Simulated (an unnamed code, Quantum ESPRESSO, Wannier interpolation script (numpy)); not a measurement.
# Spin Hall response of 1T CoS2 monolayer, part 2 of 2

Aim: the intrinsic spin Hall conductivity of 1T CoS2 monolayer and its change with filling.

unnamed code; PBE with U = 3.5 eV on Co, plane waves, spinors with spin–orbit coupling; Wannier interpolation.

So far. Step 5 (Topological invariants): With an odd number of electrons, Kramers partners tie the last filled band to the next, so the system conducts and no index is defined. Step 6 (The Wannier set): The run wrote the overlaps, projections and energies for the next step.

## 7. Sums over the zone

Level of this step: Wannier interpolation of PBE+U plane-wave DFT on spinors with spin-orbit coupling, norm-conserving fully relativistic potentials; rigid bands, intrinsic parts; majority spin along the axis (Wannier interpolation script (numpy)).

The spin Berry curvature peaks sharply where spin–orbit coupling splits states near the Fermi energy, so the sum is repeated on finer meshes, and a temperature smooths the occupation step.

A script picks the subspace from the projections, lowers the spread by a short descent, and takes spin and orbital operators from the orthonormalised projections. Pairs of states closer than 0.02 eV are damped in the spin and orbital sums (the key broadening serves the optics alone). Meshes are rounded to multiples of the Wannier mesh, and the results are averaged over the point group, which imposes its zeros and equalities. The tops of the windows are set anew from the energies on the Wannier mesh. The cell holds 15.7 Å along the normal, vacuum included. Logs give S/cm of that cell; tables and results give the sheet's conductance, and components with a current or field along the normal have no meaning. The axis is that of the majority spin, which the programs print as a positive magnetization.

berry.in reads:

```
seed = w
model = projections
fermi_energy = -0.99002
temperature = 100
threads = 4
electrons = 21
meshes = 60 60 1  125 125 1  190 190 1
reduce_mesh = true
outer_window = -15.46 11.41
frozen_window = -15.46 2.01
subspace_iterations = 15
spread_steps = 150
start = atomic
broadening = 0.1
bands_file = bands.tsv
path = 0 0 0  0.5 -0 -0  0.33333333 0.33333333 -0  0 0 0
check_window = 1.5
```

Run with:

```bash
> python berry.py berry.in
```

Numbers of over 12 decimals in the logs are rounded to 6 here.

The program printed:

```text
Wannier interpolation of Berry-phase quantities

 bands 56, functions 28, k-points 25 (5 5 1), neighbours 8
 states in the outer window: 44 to 46; frozen: 22 to 26
 subspace: Omega_I = 27.6436 A^2 after 15 iterations; least singular value of the projections 2.06e-01; spread descent 94 steps; share on the trial orbitals 0.9759
 total spread 34.0158 A^2
   n      centre (A)                     spread (A^2)
   1    0.0000    0.0000    7.8350     4.4587
   2    0.0000    0.0000    7.8350     4.4587
   3    0.0000    0.0000    7.8350     0.5827
   4    0.0000    0.0000    7.8350     0.5827
   5    0.0000    0.0000    7.8350     0.5918
   6    0.0000    0.0000    7.8350     0.5918
[...]
sums are averaged over 24 operations of the point group (12 with time reversal)
 Fermi level of the model for 21 electrons at 100 K: -0.9670 eV (+23 meV from the typed one)

 bands on the path within 1.5 eV of the Fermi level: miss against the run's own, r.m.s. 12.1 meV, largest 40 meV (607 levels)
 model ready after 3 s

 anomalous Hall conductivity at the Fermi level (S/cm)
   mesh            T = 0: yz          zx          xy    |  T: yz          zx          xy       seconds   points summed
   60   60    1          0.0         0.0         0.0  |         0.0         0.0         0.0       1.6      3600
  125  125    1          0.0         0.0         0.0  |         0.0         0.0         0.0       0.8      1625
  190  190    1          0.0         0.0         0.0  |         0.0         0.0         0.0       1.6      3500
 mesh 60 60 1: spin Hall z:xy x:yz y:zx     -10.9       4.4       2.9; orbital     345.6     -34.1     328.1; Nernst   0.000   0.000   0.000
 mesh 125 125 1: spin Hall z:xy x:yz y:zx     -10.6       4.4       2.9; orbital     344.3     -33.5     327.5; Nernst   0.000   0.000   0.000
 mesh 190 190 1: spin Hall z:xy x:yz y:zx     -10.5       4.4       2.9; orbital     344.0     -33.5     327.5; Nernst   0.000   0.000   0.000
 largest part removed by the averaging on the shifted mesh 60 60 1 (noise of model and mesh): ahc 0, shc 0, ohc 12

 at the Fermi level, T = 100 K: states below 21.000, density of states 1.838 /eV a cell
[...]
plasma energies xx yy zz (eV):    2.124    2.124    0.000
[...]
spin Hall conductivity ((hbar/e) S/cm); rows current, columns field
   x         2.8        0.0        0.0
             0.0       -2.8        4.4
             0.0       -2.9        0.0
   y         0.0       -2.8       -4.4
            -2.8        0.0        0.0
             2.9        0.0        0.0
   z         0.0      -10.5        0.0
            10.5        0.0        0.0
             0.0        0.0        0.0
 orbital (atom-centred) Hall conductivity ((hbar/e) S/cm); rows current, columns field
   x       114.7        0.0        0.0
             0.0     -114.7      -33.5
             0.0     -327.5        0.0
   y         0.0     -114.7       33.5
          -114.7        0.0        0.0
           327.5        0.0        0.0
   z         0.0      344.0        0.0
          -344.0        0.0        0.0
             0.0        0.0        0.0
[...]
done after 7 s
```

Run time: 7.2 s. Hardware: 4 threads of Arm Neoverse V1, shared host; peak memory 0.12 GiB.

Counting electrons on the dense mesh moves the Fermi energy by +23 meV from the typed one; the mesh and smearing of the self-consistent run and the miss of the model all enter. All sums of the script use the moved value.

The model follows the run's bands within 1.5 eV of the Fermi energy to 12 meV r.m.s. and 40 meV at worst, inside the 50 and 400 meV that were set as limits.

Wannier model against the run's bands. Electronic bands along the path, in eV, zero at the Fermi level of the self-consistent run; # counts the bands kept:

```
          point    #15    #16    #17    #18   #19   #20   #21   #22
              Γ   1.00   1.00   1.09   1.09  3.24  3.24  3.25  3.25
0.47 of the way  -0.19  -0.19   0.49   0.49  1.92  1.92  2.92  2.92
              M  -1.11  -1.11  -0.88  -0.88  2.70  2.70  2.81  2.81
0.47 of the way  -0.89  -0.89  -0.62  -0.62  2.08  2.08  2.59  2.59
              K  -0.65  -0.65  -0.58  -0.58  2.10  2.10  2.12  2.12
0.47 of the way  -0.43  -0.43   0.08   0.08  1.87  1.87  2.54  2.54
              Γ   1.00   1.00   1.09   1.09  3.24  3.24  3.25  3.25
```

The same for DFT:

| point | #15 | #16 | #17 | #18 | #19 | #20 | #21 | #22 |
| --- | --- | --- | --- | --- | --- | --- | --- | --- |
| Γ | 1.00 | 1.00 | 1.09 | 1.09 | 3.24 | 3.24 | 3.25 | 3.25 |
| M | -1.07 | -1.07 | -0.89 | -0.89 | 2.76 | 2.76 | 2.83 | 2.83 |
| K | -0.66 | -0.66 | -0.59 | -0.59 | 2.04 | 2.04 | 2.05 | 2.05 |
| Γ | 1.00 | 1.00 | 1.09 | 1.09 | 3.24 | 3.24 | 3.25 | 3.25 |

On the meshes from coarse to fine the spin Hall component z:xy at 100 K reads -0.044, -0.043 and -0.042 (hbar/e) e²/h. The value is small.

T = 100 K, mesh [190, 190, 1]. The spin Hall conductivity, z:xy by shift of the Fermi energy, zero at the neutral filling:

```
shift of the Fermi energy (eV)  spin Hall conductivity, z:xy ((hbar/e) e²/h)
                         -1.50                                        -0.236
                         -1.40                                         -1.82
                         -1.30                                        -0.903
                         -1.20                                         -1.28
                         -1.10                                          1.33
                         -1.00                                        -0.424
                         -0.90                                         -1.00
                         -0.80                                        -0.746
                         -0.65                                          0.14
                         -0.55                                        -0.238
                         -0.45                                        -0.198
                         -0.35                                        -0.152
                         -0.25                                        -0.112
                         -0.15                                        -0.079
                         -0.05                                        -0.051
                          0.00                                        -0.042
                          0.05                                        -0.036
                          0.15                                        -0.032
                          0.25                                        -0.025
                          0.35                                        -0.005
                          0.45                                         0.024
                          0.55                                         0.058
                          0.65                                         0.114
                          0.80                                         0.271
                          0.90                                         0.517
                          1.00                                         0.606
                          1.10                                        -0.015
                          1.20                                        -0.015
                          1.30                                        -0.015
                          1.40                                        -0.015
                          1.50                                        -0.015
```

## 8. A changed input

This run tests a mistake that is easy to make.

berry.in, as its differences from that of step 7:

```diff
@@ -6,6 +6,5 @@
 electrons = 21
-meshes = 60 60 1  125 125 1  190 190 1
+meshes = 60 60 1  125 125 1
 reduce_mesh = true
 outer_window = -15.46 11.41
-frozen_window = -15.46 2.01
 subspace_iterations = 15
@@ -14,2 +13,3 @@
 broadening = 0.1
+frozen_window = -15.46 7.95
 bands_file = bands.tsv
```

Run with:

```bash
> python berry.py berry.in
```

The program printed:

```text
Wannier interpolation of Berry-phase quantities

 bands 56, functions 28, k-points 25 (5 5 1), neighbours 8
 states in the outer window: 44 to 46; frozen: 30 to 34
 Error: more frozen states than functions at some k-point
```

Run time: 0.66 s. Hardware: 4 threads; peak memory 0.11 GiB.

The run ended with an error.

The program's message: “Error: more frozen states than functions at some k-point”

The change that led to it: frozen_window = "-15.46 7.95".

Every frozen state needs a function of its own, and at some k-point this window holds more states than there are functions. The top of the frozen window has to come down.

## 9. A variant

This run tests a mistake that is easy to make.

input.yaml reads:

```yaml
crystal:
  lattice:
    - [3.1634665133, 0.0, 0.0]
    - [-1.5817332566, 2.7396423646, 0.0]
    - [0.0, 0.0, 15.67]
  atoms:
    - { symbol: Co, position: [0.0, 0.0, 0.5], spin: 3.0, spin_axis: [0.0, 0.0, 1.0] }
    - { symbol: S, position: [0.3333333333, 0.6666666667, 0.5839366243] }
    - { symbol: S, position: [0.6666666667, 0.3333333333, 0.4160633757] }
kpoints:
  mp_grid: { grid: [8, 8, 1] }
scf:
  occupations: { method: fermi_dirac, width: 0.05 }
  n_extra_bands: 9
  max_iter: 120
hamiltonian:
  xc: pbe
  pseudopotentials: { kind: nc_fr }
  hubbard: { sites: [{ species: Co, l: d, u_eff: 3.5 }] }
magnetization:
  noncollinear: true
  spin_orbit: true
basis:
  ecutwfc: 1040.0
checkpoint:
  read: ck
  post_process_only: true
output:
  wannier:
    kmesh: [2, 2, 1]
    projections:
      - { species: Co, l: s, shell: 4 }
      - { species: Co, l: d, shell: 3 }
      - { species: S, l: s, shell: 3 }
      - { species: S, l: p, shell: 3 }
    seedname: w
    disentanglement:
      window: [-15.46, 11.75]
      frozen_window: [-15.46, 2.01]
      conv_tol: 1.0e-07
      mix: 1.0
    minimise: true
    conv_tol: 1.0e-05
    max_iter: 1500
    write_tb: true
```

Run with:

```bash
> dft run input.yaml --threads 4 --pin off --max-ram 10240MiB --backend cpu --events-out ev --progress --plain --runs-dir out
```

The program printed:

```text
[...]
Crystal: 3 atoms, lattice volume = 135.808 Å³
Basis set: ecut = 1040 eV, 10325 PW (Γ)
Bands: 38, of which v1, the nominal top of the filled ones, is band 29 counted from 1 (28 counted from 0)
Symmetry: 6 space group operations + 6 with time reversal
[...]
k-points: 10 of 64 (time reversal used)
Projection manifold: j_resolved (fully-relativistic pseudo-atomic orbitals)
[...]
SCF 1: post-processed at a frozen density
[...]
post-processed at a frozen density (a non-self-consistent diagonalisation pass)
[...]
Magnetization: |M| = 0.0000 μB,  M = (+0.0000, -0.0000, -0.0000) μB
Absolute magnetization: 0.0000 μB (∫|m|)
  site 0: m = (-0.0000, +0.0000, -0.0000) μB, |m| = 0.0000 μB  (R = 0.93 Å)
  site 1: m = (-0.0000, +0.0000, -0.0000) μB, |m| = 0.0000 μB  (R = 0.93 Å)
  site 2: m = (+0.0000, -0.0000, -0.0000) μB, |m| = 0.0000 μB  (R = 0.93 Å)
Free energy (F): -4762.576365 eV
[...]
Internal energy: -4762.558391 eV  (E = F + TS)
E sigma→0 (E₀):  -4762.567378 eV
Entropy (-TS):   -0.017974 eV (-5.991 meV/atom)
Fermi energy:    -0.990023 eV
[...]
--- Hubbard shell moments (per corrected site; Tr N, ν in electrons; μ in μ_B) ---
[...]
--- Band table (eV; the first three rows and the last of 10) ---
  k-point 0: bands = [... 25 lower, -1.9411, 0.0132, 0.0132, 0.0994, 0.0994, 2.2542, 2.2542, 2.2623, ... 5 higher]
  k-point 1: bands = [... 25 lower, -1.5782, -0.5686, -0.5686, -0.0732, -0.0732, 1.4733, 1.4733, 2.0812, ... 5 higher]
  k-point 2: bands = [... 25 lower, -1.5825, -1.2560, -1.2559, -0.5827, -0.5827, 0.9474, 0.9474, 1.8908, ... 5 higher]
  k-point 9: bands = [... 25 lower, -2.3907, -1.7104, -1.7104, -1.5525, -1.5525, 0.8481, 0.8482, 1.3750, ... 5 higher]
Wannier search: line search 1 of at most 1500: gauge-dependent spread (as the search counts it) 8.3477500 Å², largest recent change 2.9e0 Å² and fall left 1.0e-1 Å² against conv_tol 1.0e-5 Å², 0 stops escaped
WARN: <dir> by an estimate from the overlaps, the levels of the selected subspace lie 0.028 eV from the frozen bands on average, midway between mesh points. Up to 0.02 eV counts as a good interpolation. More projections, another frozen window or a finer output.wannier.kmesh can bring them closer
WARN: <dir> 164 periodic images of 156 elements of H(R) lie 4.88e-4 to 1.95e-3 Å beyond their element's nearest image, near the 9.77e-4 Å window within which an element is shared among its images; whether they share it moves the interpolated H(k) by 4.7e-1 eV (Frobenius norm, root mean square over the Brillouin zone); at the model's own mesh points H(k) does not change
```

Wall time 34 s (4 threads); peak memory 1.3 GiB; 2.2 min of CPU time.

The run finished. A setting was moved off its sound value on purpose, so it serves as a test and not as the result.

The fault put into the input: a mesh of two points an axis.

Two points an axis resolve hoppings to the nearest cells alone, so the interpolation fails between the points. The mesh has to be finer.

## 10. What came out

| Property | Result |
| --- | --- |
| state | non-magnetic |
| spin Hall conductivity z:xy (spin:current,field) at 100 K | -0.042 (hbar/e) e²/h |
| Wannier functions | 28, miss along the path 12 meV r.m.s. near the Fermi energy |

What this shows: The spin Hall conductivity z:xy is -0.042 (hbar/e) e²/h. Within ±1.0 eV this spin Hall component is largest in size, about -1.0, with the Fermi energy shifted by -0.90 eV, and it changes sign in that range; away from zero shift the mesh wasn't checked. Only the intrinsic part is computed; wherever there are carriers, scattering adds side-jump and skew parts of either sign. The typed moments were lost or fell under 0.15 μB, so the values are those of a state taken as non-magnetic.

[Logs and program files are shortened in this print: banners, set-up blocks, solver, clock and traceback lines can be left out without a mark of their own.]

[Logs are printed without paths, hosts, clocks, repeated set-up lines and the standing remarks that a program may print on its own settings, such as how far it seeks lower states.]

[Hosts, paths, dates, database ids (printed as entryN), source tags and the programs' standing remarks are cut or masked in the printed files.]

[Where a cell is said to come from a database of computed structures, the database is the Materials Project.]

[Lattice constants of own cells that a recipe calls measured were typed without a cited source.]

[This study's Quantum ESPRESSO runs used version 7.5.]
